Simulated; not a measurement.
## 2H-TiCl2 bilayer (2H stacking) in a perpendicular field

What dipole does a perpendicular field induce in the 2H-TiCl2 bilayer (2H stacking), and does the gap follow? A positive field points along +c.

Program: an electronic-structure code. Level of theory: plane-wave DFT, PBE-D3(BJ), built-in PAW, in the first sound run; inputs show where later runs differ. Results are calculated unless marked as measured.

## 1. The starting structure

The cell holds 6 atoms: 4 Cl and 2 Ti. Its edges and angles: a = 3.377 Å, b = 3.377 Å, c = 50.437 Å, α = 90.0°, β = 90.0°, γ = 120.0°. Regions: layer 1: 2H-TiCl2, 3 atoms (2 Cl and 1 Ti); layer 2: 2H-TiCl2, 3 atoms (2 Cl and 1 Ti). Vacuum lies along c.

## 2. Relaxing the slab

The starting cell is a guess, so the in-plane lattice and the atoms are relaxed first, with the slab cut off from its images along the normal.

The input, input.yaml:

```yaml
crystal:
  lattice:
    - [3.37656, 0.0, 0.0]
    - [-1.68828, 2.9241867374, 0.0]
    - [0.0, 0.0, 50.4371249044]
  atoms:
    - { symbol: Cl, position: [0.3333333333, 0.6666666667, 0.4034726412] }
    - { symbol: Ti, position: [0.0, 0.0, 0.4363706549] }
    - { symbol: Cl, position: [0.3333333333, 0.6666666667, 0.4692686686] }
    - { symbol: Cl, position: [0.0, 0.0, 0.5307313314] }
    - { symbol: Ti, position: [0.3333333333, 0.6666666667, 0.5636293451] }
    - { symbol: Cl, position: [0.0, 0.0, 0.5965273588] }
  periodic: [true, true, false]
kpoints:
  mp_grid: { grid: [12, 12, 1] }
hamiltonian:
  xc: pbe
  dispersion: d3bj
scf:
  occupations: { method: fermi_dirac, width: 0.05 }
  convergence: { dr2_threshold: 1.0e-09 }
relax:
  f_tol: 0.004
  max_steps: 90
  cell: {}
output:
  write_potential: true
  write_density: true
  volumetric_format: npy
```

Launch:

```sh
dft run input.yaml --threads 4 --pin off --max-ram 6144MiB --backend cpu --events-out ev --progress --plain --runs-dir out
```

Numbers of over 12 decimals in the logs are rounded to 6 here.

What it wrote:

```text
Warning: relax.cell: scf.convergence.dr2_threshold = 1e-9 eV is looser than the 1.54022252814e-10 eV advised for a relaxation that steers and ends on the stress (1e-10 eV for each atom of the cell: 6, times the square of relax.cell.stress_2d_tol = 0.05 N/m over 19.7 Å (the atoms' height at the walk's start and 5 Å past either face), 2.533e-2 GPa, over a crystal's default 0.05). What an SCF threshold leaves in a stress goes as its square root, and in the free energy as the threshold itself, and one threshold admits the most on a small cell: [figures from the program's tests cut] Set scf.convergence.dr2_threshold to 1.54022252814e-10 eV or tighter. [rest of the remark cut]
Engine: dft, x86_64-unknown-linux-gnu
Pseudopotentials: kind: paw
Pseudopotential: Cl, paw, valence charge 7, recommended cutoff 420 eV (normal), Cl.paw
Pseudopotential: Ti, paw, valence charge 12, recommended cutoff 420 eV (normal), Ti.paw
Functional definition: PBE
  parameter kappa = 0.804
  parameter beta = 0.066725
  exchange = pbe_x(kappa = kappa, mu = beta*pi^2/3)
  correlation = pbe_c(beta = beta)
Crystal: 6 atoms, lattice volume = 498.001 Å³
Basis set: ecut = 420 eV, 9793 PW (Γ), exchange–correlation on 48×48×720 points (8 copies of the dense FFT grid, shifted against one another)
Bands: 32, of which v1, the nominal top of the filled ones, is band 26 counted from 1 (25 counted from 0)
Symmetry: 12 space group operations
Space group: P-3m1 (ITA 164), of the structure as read, at distance tolerance 7.9e-5 Å
k-points: 19 of 144
Non-local potential: Cl, projectors of the file, l = 0: 2, l = 1: 2, l = 2: 2
Non-local potential: Ti, projectors of the file, l = 0: 3, l = 1: 2, l = 2: 3, l = 3: 1
PAW form: soft (Blöchl's): semilocal exchange-correlation on the pseudo side does not see the compensation charge
PAW one-centre angular grid: Cl, 110 points (default); XC on 64 Gauss nodes
PAW one-centre angular grid: Ti, 590 points (default); XC on 64 Gauss nodes
Initial density: superposition of atomic densities (neutral atoms: chi_scale 0, normalization atom), corrected by the library's trained network
Initial wavefunctions: pseudopotential atomic-orbital guess
Functional: x = pbe(κ = 0.804, μ = 0.219515), c = pbe(β = 0.066725)
SCF iter   1: F=—  HF=-9327.695471 eV  |F-HF|=—  |Δ(HF+E_count)|=         —  Δρ=2.07e-3  dr2=2.22e-2  ethr=1.77e-3  ⟨swp⟩=12.2  Hψ=3750  notcnv=0
preconditioner: auto → Resta (q_TF=auto, 1.872 Å⁻¹)  ε∞=2.4  [insulator: Δε(μ)=0.736 eV  Ē_g=8.380 eV  σ=0.050 eV  W_gap=1.00  n_scr=30 (ndim 8)  ℏωp=10.0 eV  f_vac=0.737  D(μ)=0.00/eV (n_scr^D=0)  ε∞_Penn≈2.4  vacuum switching on, ρ_ref=5.1e-3 e/Å³]
SCF iter   2: F=—  HF=-9327.698305 eV  |F-HF|=—  |Δ(HF+E_count)|=   2.83e-3  Δρ=1.17e-3  dr2=4.68e-3  ethr=4.26e-5  ⟨swp⟩=3.3  Hψ=1581  notcnv=0
SCF iter   3: F=—  HF=-9327.700006 eV  |F-HF|=—  |Δ(HF+E_count)|=   1.70e-3  Δρ=6.35e-4  dr2=2.36e-3  ethr=9.00e-6  ⟨swp⟩=3.0  Hψ=1377  notcnv=0
SCF iter   4: F=—  HF=-9327.700349 eV  |F-HF|=—  |Δ(HF+E_count)|=   3.44e-4  Δρ=1.76e-4  dr2=1.03e-4  ethr=4.54e-6  ⟨swp⟩=2.6  Hψ=984  notcnv=0
SCF iter   5: F=—  HF=-9327.700461 eV  |F-HF|=—  |Δ(HF+E_count)|=   1.12e-4  Δρ=3.33e-5  dr2=5.49e-6  ethr=1.99e-7  ⟨swp⟩=3.2  Hψ=1345  notcnv=0
SCF iter   6: F=—  HF=-9327.700422 eV  |F-HF|=—  |Δ(HF+E_count)|=   3.93e-5  Δρ=1.32e-5  dr2=2.44e-6  ethr=1.06e-8  ⟨swp⟩=3.5  Hψ=1386  notcnv=0
SCF iter   7: F=—  HF=-9327.700315 eV  |F-HF|=—  |Δ(HF+E_count)|=   1.07e-4  Δρ=4.83e-6  dr2=2.01e-7  ethr=4.69e-9  ⟨swp⟩=2.7  Hψ=943  notcnv=0
SCF iter   8: F=—  HF=-9327.700315 eV  |F-HF|=—  |Δ(HF+E_count)|=   1.57e-7  Δρ=1.30e-6  dr2=8.76e-9  ethr=3.87e-10  ⟨swp⟩=2.6  Hψ=1043  notcnv=0
SCF iter   9: F=-9327.700315 eV  HF=-9327.700315 eV  |F-HF|=6.37e-10  |Δ(HF+E_count)|=   2.04e-8  Δρ=3.31e-7  dr2=4.89e-10  ethr=1.92e-12  ⟨swp⟩=9.7  Hψ=5359  notcnv=0
SCF 1 converged in 9 iterations: F = -9327.700315 eV  dr2 = 4.89e-10
  greatest PAW one-centre occupation: 0.999 electrons in one spin orbital (limit 2), on the Ti atom at site 4 (counted from 0), in its partial waves of l = 0
relax step   1: F+E_penalty+E_count = -9327.70031508 eV  Δ(F+E_penalty+E_count) = +0.000e0 eV  max|allowed force component| = 9.878e-1 eV/Å  Δτ_max = 0.0000 Å  P = -10.097 N/m  Ω = 498.001 Å³  fix = [c, alpha, beta]  reactions: c +0.000 N/m  (9 SCF iters, accepted)
Crystal: 6 atoms, lattice volume = 466.456 Å³
Basis set: ecut = 420 eV, 9277 PW (Γ), exchange–correlation on 48×48×720 points (8 copies of the dense FFT grid, shifted against one another)
Initial density: handed on by an earlier stage of this run
Initial wavefunctions: those handed on with the density
iter 1 solved again at ethr=1.00e-3 eV; its pass at ethr=3.10e-3 eV (dr2=5.22e-1 eV) is discarded
SCF iter   1: F=—  HF=-9328.220443 eV  |F-HF|=—  |Δ(HF+E_count)|=         —  Δρ=5.97e-3  dr2=5.29e-1  ethr=1.00e-3  ⟨swp⟩=1.7  Hψ=4684  notcnv=0
preconditioner: auto → Resta (q_TF=auto, 1.893 Å⁻¹)  ε∞=2.4  [insulator: Δε(μ)=0.986 eV  Ē_g=8.820 eV  σ=0.050 eV  W_gap=1.00  n_scr=30 (ndim 8)  ℏωp=10.3 eV  f_vac=0.742  D(μ)=0.00/eV (n_scr^D=0)  ε∞_Penn≈2.4  vacuum switching on, ρ_ref=5.6e-3 e/Å³]
SCF iter   2: F=—  HF=-9328.157972 eV  |F-HF|=—  |Δ(HF+E_count)|=   6.25e-2  Δρ=4.98e-3  dr2=1.65e-1  ethr=1.00e-3  ⟨swp⟩=3.4  Hψ=1132  notcnv=0
SCF iter   3: F=—  HF=-9328.124594 eV  |F-HF|=—  |Δ(HF+E_count)|=   3.34e-2  Δρ=1.30e-3  dr2=7.41e-3  ethr=3.17e-4  ⟨swp⟩=4.2  Hψ=1380  notcnv=0  defer=1
SCF iter   4: F=—  HF=-9328.123935 eV  |F-HF|=—  |Δ(HF+E_count)|=   6.59e-4  Δρ=4.06e-4  dr2=6.28e-4  ethr=1.43e-5  ⟨swp⟩=3.1  Hψ=1324  notcnv=0  defer=1
SCF iter   5: F=—  HF=-9328.123991 eV  |F-HF|=—  |Δ(HF+E_count)|=   5.60e-5  Δρ=9.09e-5  dr2=4.95e-5  ethr=1.21e-6  ⟨swp⟩=3.5  Hψ=1158  notcnv=0  defer=1
SCF iter   6: F=—  HF=-9328.124018 eV  |F-HF|=—  |Δ(HF+E_count)|=   2.72e-5  Δρ=2.89e-5  dr2=1.51e-5  ethr=9.52e-8  ⟨swp⟩=3.4  Hψ=1273  notcnv=0  defer=1
SCF iter   7: F=—  HF=-9328.124016 eV  |F-HF|=—  |Δ(HF+E_count)|=   2.07e-6  Δρ=1.60e-5  dr2=1.42e-6  ethr=2.90e-8  ⟨swp⟩=2.7  Hψ=1048  notcnv=0  defer=1
SCF iter   8: F=—  HF=-9328.123898 eV  |F-HF|=—  |Δ(HF+E_count)|=   1.18e-4  Δρ=2.75e-6  dr2=2.36e-8  ethr=2.73e-9  ⟨swp⟩=3.1  Hψ=1193  notcnv=0  defer=1
SCF iter   9: F=—  HF=-9328.123898 eV  |F-HF|=—  |Δ(HF+E_count)|=   4.19e-8  Δρ=5.64e-7  dr2=1.10e-9  ethr=4.55e-11  ⟨swp⟩=3.3  Hψ=1310  notcnv=0  defer=1
SCF iter  10: F=-9328.123898 eV  HF=-9328.123898 eV  |F-HF|=1.60e-10  |Δ(HF+E_count)|=   2.40e-9  Δρ=7.62e-8  dr2=3.11e-11  ethr=1.92e-12  ⟨swp⟩=10.9  Hψ=4603  notcnv=0
SCF 2 converged in 10 iterations: F = -9328.123898 eV  dr2 = 3.11e-11
[...]
SCF iter   3: F=—  HF=-9328.116278 eV  |F-HF|=—  |Δ(HF+E_count)|=   8.18e-3  Δρ=2.26e-3  dr2=1.27e-2  ethr=7.38e-5  ⟨swp⟩=2.5  Hψ=1252  notcnv=0
SCF iter   4: F=—  HF=-9328.118992 eV  |F-HF|=—  |Δ(HF+E_count)|=   2.71e-3  Δρ=3.55e-4  dr2=2.93e-4  ethr=2.44e-5  ⟨swp⟩=3.3  Hψ=1186  notcnv=0  defer=2
SCF iter   5: F=—  HF=-9328.119138 eV  |F-HF|=—  |Δ(HF+E_count)|=   1.45e-4  Δρ=9.05e-5  dr2=3.66e-5  ethr=5.64e-7  ⟨swp⟩=3.1  Hψ=1294  notcnv=0  defer=2
SCF iter   6: F=—  HF=-9328.119198 eV  |F-HF|=—  |Δ(HF+E_count)|=   6.07e-5  Δρ=6.59e-5  dr2=3.56e-5  ethr=7.04e-8  ⟨swp⟩=3.4  Hψ=1377  notcnv=0  defer=2
SCF iter   7: F=—  HF=-9328.119193 eV  |F-HF|=—  |Δ(HF+E_count)|=   5.42e-6  Δρ=1.37e-5  dr2=1.09e-6  ethr=6.84e-8  ⟨swp⟩=2.5  Hψ=953  notcnv=0  defer=2
SCF iter   8: F=—  HF=-9328.119084 eV  |F-HF|=—  |Δ(HF+E_count)|=   1.09e-4  Δρ=4.78e-6  dr2=1.08e-7  ethr=2.10e-9  ⟨swp⟩=3.0  Hψ=1294  notcnv=0  defer=2
SCF iter   9: F=—  HF=-9328.119084 eV  |F-HF|=—  |Δ(HF+E_count)|=   6.16e-8  Δρ=1.26e-6  dr2=1.09e-8  ethr=2.08e-10  ⟨swp⟩=3.4  Hψ=1410  notcnv=0  defer=2
SCF iter  10: F=-9328.119084 eV  HF=-9328.119084 eV  |F-HF|=7.64e-11  |Δ(HF+E_count)|=   2.48e-9  Δρ=2.98e-7  dr2=4.98e-10  ethr=1.92e-12  ⟨swp⟩=9.8  Hψ=5221  notcnv=0
SCF 3 converged in 10 iterations: F = -9328.119084 eV  dr2 = 4.98e-10
relax step   3: F+E_penalty+E_count = -9328.11908414 eV  Δ(F+E_penalty+E_count) = +4.814e-3 eV  max|allowed force component| = 2.021e-1 eV/Å  Δτ_max = 0.1924 Å  P = +1.376 N/m  Ω = 451.195 Å³  energy of the carried Pulay correction = +4.631e-4 eV  fix = [c, alpha, beta]  (10 SCF iters, rejected (line search))
[...]
relax step   4: F+E_penalty+E_count = -9328.13726388 eV  Δ(F+E_penalty+E_count) = -1.337e-2 eV  max|allowed force component| = 2.289e-2 eV/Å  Δτ_max = 0.0264 Å  P = +0.447 N/m  Ω = 455.265 Å³  energy of the carried Pulay correction = +4.210e-4 eV  fix = [c, alpha, beta]  reactions: c +0.000 N/m  (10 SCF iters, accepted)
[...]
relax step   5: F+E_penalty+E_count = -9328.14019355 eV  Δ(F+E_penalty+E_count) = -2.930e-3 eV  max|allowed force component| = 8.802e-3 eV/Å  Δτ_max = 0.0533 Å  P = -0.045 N/m  Ω = 457.617 Å³  energy of the carried Pulay correction = +3.968e-4 eV  fix = [c, alpha, beta]  reactions: c -0.000 N/m  (10 SCF iters, accepted)
[...]
relax step   6: F+E_penalty+E_count = -9328.14034438 eV  Δ(F+E_penalty+E_count) = -1.508e-4 eV  max|allowed force component| = 2.588e-3 eV/Å  Δτ_max = 0.0178 Å  P = +0.006 N/m  Ω = 457.413 Å³  energy of the carried Pulay correction = +3.989e-4 eV  fix = [c, alpha, beta]  reactions: c +0.000 N/m  (9 SCF iters, accepted)
[...]
relax step   7: F+E_penalty+E_count = -9328.14035368 eV  Δ(F+E_penalty+E_count) = -9.307e-6 eV  max|allowed force component| = 1.519e-4 eV/Å  Δτ_max = 0.0037 Å  P = -0.000 N/m  Ω = 457.435 Å³  energy of the carried Pulay correction = +3.987e-4 eV  fix = [c, alpha, beta]  reactions: c -0.000 N/m  (7 SCF iters, accepted)
Initial wavefunctions: pseudopotential atomic-orbital guess (no wavefunctions were taken with the density)
iter 1 solved again at ethr=1.70e-7 eV; its pass at ethr=3.10e-3 eV (dr2=8.84e-5 eV) is discarded
SCF iter   1: F=—  HF=-9328.139842 eV  |F-HF|=—  |Δ(HF+E_count)|=         —  Δρ=3.25e-5  dr2=6.01e-7  ethr=1.70e-7  ⟨swp⟩=6.7  Hψ=6864  notcnv=0
SCF iter   2: F=—  HF=-9328.139739 eV  |F-HF|=—  |Δ(HF+E_count)|=   1.03e-4  Δρ=1.63e-5  dr2=2.03e-7  ethr=1.16e-9  ⟨swp⟩=3.4  Hψ=1476  notcnv=0
SCF iter   3: F=—  HF=-9328.139739 eV  |F-HF|=—  |Δ(HF+E_count)|=   2.71e-7  Δρ=6.02e-6  dr2=2.05e-7  ethr=3.90e-10  ⟨swp⟩=3.6  Hψ=1247  notcnv=0
SCF iter   4: F=—  HF=-9328.139739 eV  |F-HF|=—  |Δ(HF+E_count)|=   2.99e-8  Δρ=1.57e-6  dr2=4.79e-9  ethr=3.90e-10  ⟨swp⟩=3.2  Hψ=1226  notcnv=0
SCF iter   5: F=-9328.139739 eV  HF=-9328.139739 eV  |F-HF|=4.31e-10  |Δ(HF+E_count)|=   2.13e-9  Δρ=4.79e-7  dr2=2.98e-10  ethr=1.92e-12  ⟨swp⟩=12.9  Hψ=5289  notcnv=0
SCF 8 converged in 5 iterations: F = -9328.139739 eV  dr2 = 2.98e-10
relax step   8: F+E_penalty+E_count = -9328.13973930 eV  Δ(F+E_penalty+E_count) = +6.144e-4 eV  max|allowed force component| = 3.550e-4 eV/Å  Δτ_max = 0.0000 Å  P = +0.010 N/m  Ω = 457.435 Å³  fix = [c, alpha, beta]  reactions: c +0.000 N/m  stress off target by 9.52e-3 N/m on what of the cell is left free  SCF on the basis re-selected at this cell (its energy is not comparable with the rows above)  (5 SCF iters)
basis re-selected at this cell: Δ(F+E_penalty+E_count) = +6.144e-4 eV, ΔP = +0.010 N/m vs the last step (what re-selecting the basis moved, of the pressure what is left beyond the Pulay correction that the steps carried, after the strain that the cell walked since its last selection, with what the two solves' SCF thresholds leave and, on support functions, any second-order correction that the steps lacked; it is no m [...]
SCF converged after 5 iterations
Free energy (F): -9328.139739 eV
Harris-Foulkes:  -9328.139739 eV  (|F-HF|=4.31e-10)
Internal energy: -9328.139715 eV  (E = F + TS)
E sigma→0 (E₀):  -9328.139727 eV
Entropy (-TS):   -0.000024 eV (-0.004 meV/atom)
Fermi energy:    -3.809435 eV
--- Per-component energies (eV) ---
  E_band       = -1124.157174
  E_kinetic    = 1195.659141
  E_local      = -238991.302616  (includes V_loc(G=0)·N_el)
  E_nonlocal   = 131.587587
  E_hartree    = 118802.648168
  E_xc         = -625.995469
  E_vxc        = -735.755788  (∫ρ·V_xc dr)
  E_paw        = -4732.851910  (= ΣΔE_a)
  E_vpaw       = -329.641838  (= ΣTr[D̂ρ^β])
  E_aug_tail   = 0.000590  (compensation charges beyond the density's cutoff)
  E_ewald      = 114893.832880
  E_disp       = -1.718086  (pairwise vdW)
  E_smearing   = -0.000024  (= −TS)
  E_closure    = -0.000000  (closes the sum)
  Σ components = -9328.139739   (vs F -9328.139739, Δ=0.00e0)
--- Forces (eV/Å), atoms counted from 1 ---
  atom   1  Cl     0.00000000    -0.00000000    -0.00013274
  atom   2  Ti     0.00000000     0.00000000    -0.00009030
  atom   3  Cl     0.00000000    -0.00000000     0.00035497
  atom   4  Cl    -0.00000000     0.00000000    -0.00035497
  atom   5  Ti     0.00000000    -0.00000000     0.00009030
  atom   6  Cl     0.00000000     0.00000000     0.00013274
  max |Σ_I F_I| component: 2.31e-18 eV/Å
--- 2D stress c σ (N/m, compression-positive) ---
        0.009517       0.000000      -0.000000
        0.000000       0.009517       0.000000
       -0.000000       0.000000       0.000000
  P = ½ c Tr σ = 0.0095 N/m
--- Band table (eV; the first three rows and the last of 19) ---
  k-point 0: bands = [... 22 lower, -7.8766, -7.8766, -4.5337, -4.3476, -3.1869, -3.1869, -3.1572, -3.1572, ... 2 higher]
  k-point 1: bands = [... 22 lower, -8.0052, -7.9720, -4.5379, -4.4059, -3.2273, -3.1916, -3.1649, -3.1332, ... 2 higher]
  k-point 2: bands = [... 22 lower, -8.2408, -8.2135, -4.6160, -4.5924, -3.2893, -3.1473, -3.0783, -3.0451, ... 2 higher]
  k-point 18: bands = [... 22 lower, -8.8426, -8.8426, -4.2262, -4.1941, -2.9132, -2.9132, -2.5063, -2.2846, ... 2 higher]
  the weakly bound empty levels are not read free of the cell's end (no_gap_told)
--- Relaxed structure (7 steps of the walk, 6 accepted, 1 SCFs on fresh bases) ---
  F+E_penalty+E_count = -9328.13973930 eV   max|allowed force component| = 3.550e-4 eV/Å   (the final SCF, on the basis selected at the relaxed cell)
  cell:  # Å, volume = 457.4351 Å³
    - [3.236117, 0.0, 0]
    - [-1.618059, 2.802560, 0]
    - [0, 0, 50.4371249044]
  atoms:
    - { symbol: Cl, position: [0.333333, 0.666667, 0.406670] }
    - { symbol: Ti, position: [9.251858539620023e-18, -5.088522196306341e-17, 0.438122] }
    - { symbol: Cl, position: [0.333333, 0.666667, 0.469472] }
    - { symbol: Cl, position: [9.251858539620045e-18, -5.088522196306337e-17, 0.530528] }
    - { symbol: Ti, position: [0.333333, 0.666667, 0.561878] }
    - { symbol: Cl, position: [9.251858539620042e-18, -5.0885221963063375e-17, 0.593330] }
```

Run time: 35 s. Hardware: 4 threads of Intel Xeon Platinum 8488C (Sapphire Rapids), shared host; peak memory 1.1 GiB; 2.2 min of CPU time.

The steps of the relaxation:

```csv
step,energy less that of the first step (eV),largest force component (eV/Å),volume (Å³)
1,0.0000,0.9878,498.00
2,-0.4236,0.1282,466.46
3,-0.4188,0.2021,451.20
4,-0.4369,0.0229,455.27
5,-0.4399,0.0088,457.62
6,-0.4400,0.0026,457.41
7,-0.4400,0.0002,457.44
8*,-0.4394,0.0004,457.44
```

Relaxation steps marked * repeat the geometry before them on a plane-wave basis chosen anew for their cell, so energy and pressure can jump there. Relaxation step 3 was tried and not accepted.

Forces are held to the 12 operations that the run works with; a distortion that breaks them can't arise in this run.

```csv
cell as run,before,after,change
a (Å),3.377,3.236,-4.2 %
b (Å),3.377,3.236,-4.2 %
```

The atoms that moved most (Å, along periodic axes as changes of fractional coordinates times the final cell, across vacuum about the mean position):

```csv
atom,dx,dy,dz,length
Cl1,0.000,0.000,0.161,0.161
Cl6,0.000,0.000,-0.161,0.161
Ti5,0.000,0.000,-0.088,0.088
Ti2,0.000,0.000,0.088,0.088
Cl3,0.000,0.000,0.010,0.010
Cl4,0.000,0.000,-0.010,0.010
```

Final coordinates:

```cif
data_structure
_symmetry_space_group_name_H-M 'P 1'
_symmetry_Int_Tables_number 1
_cell_length_a 3.2361
_cell_length_b 3.2361
_cell_length_c 50.4371
_cell_angle_alpha 90.000
_cell_angle_beta 90.000
_cell_angle_gamma 120.000
_cell_volume 457.44
loop_
_atom_site_label
_atom_site_type_symbol
_atom_site_fract_x
_atom_site_fract_y
_atom_site_fract_z
_atom_site_occupancy
Cl1 Cl 0.33333 0.66667 0.40667 1
Ti2 Ti 0.00000 0.00000 0.43812 1
Cl3 Cl 0.33333 0.66667 0.46947 1
Cl4 Cl 0.00000 0.00000 0.53053 1
Ti5 Ti 0.33333 0.66667 0.56188 1
Cl6 Cl 0.00000 0.00000 0.59333 1
```

The lattice constant a goes from 3.377 to 3.236 Å.

(Part 1 of 3 ends here.)

[Logs are printed without paths, hosts, clocks, repeated set-up lines and the standing remarks that a program may print on its own settings, such as how far it seeks lower states.]

[Hosts, paths, dates, database ids (printed as entryN), source tags and the programs' standing remarks are cut or masked in the printed files.]

[Maps of the electrostatic potential energy from the program leave out the sawtooth potential of an applied field or a dipole correction, so their vacuum need not be flat; planar profiles and work functions include it.]
